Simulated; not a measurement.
Computed results, one entry a study.

```json
{"subject": "LaZnIr6, from a guessed structure to a relaxed one", "lattice_ang": [[3.997, 0.0, 0.0], [0.0, 3.997, 0.0], [0.0, 0.0, 7.9969]], "atoms": [["Ir", 1.0, 0.5, 0.7771], ["Ir", 1.0, 0.5, 0.2229], ["Ir", 0.5, 0.0, 0.7771], ["Ir", 0.5, 0.0, 0.2229], ["Ir", 0.5, 0.5, 0.5], ["Ir", 0.5, 0.5, 1.0], ["La", 0.0, 0.0, 0.5], ["Zn", 0.0, 1.0, 1.0]], "method": "DFT, r2SCAN, plane-wave PAW, files of the set soft_1, scalar-relativistic, no spin, cell and ions relaxed at zero pressure; PAW set soft_1", "program": "unnamed code", "settings": "cutoff 500 eV, 7×7×4 k-mesh, Fermi-Dirac occupations, smearing width 0.05 eV, PAW set soft 1", "cost": "1 run, 63 s in all on 4 threads of Arm Neoverse V2, shared host (the runs of this entry)", "notes": "Spin-orbit coupling is left out, which can matter for elements this heavy. The runs have no spin, and magnetism wasn’t tested.", "results": {"space_group_relaxed": "P4/mmm", "conventional_cell": "a = 3.997, b = 3.997, c = 7.997 Å; α = 90.0°, β = 90.0°, γ = 90.0°", "volume_per_atom": "15.97 Å³ (guess 16.87)"}}
```

[Logs are printed without paths, hosts, clocks, repeated set-up lines and the standing remarks that a program may print on its own settings, such as how far it seeks lower states.]

[Hosts, paths, dates, database ids (printed as entryN), source tags and the programs' standing remarks are cut or masked in the printed files.]
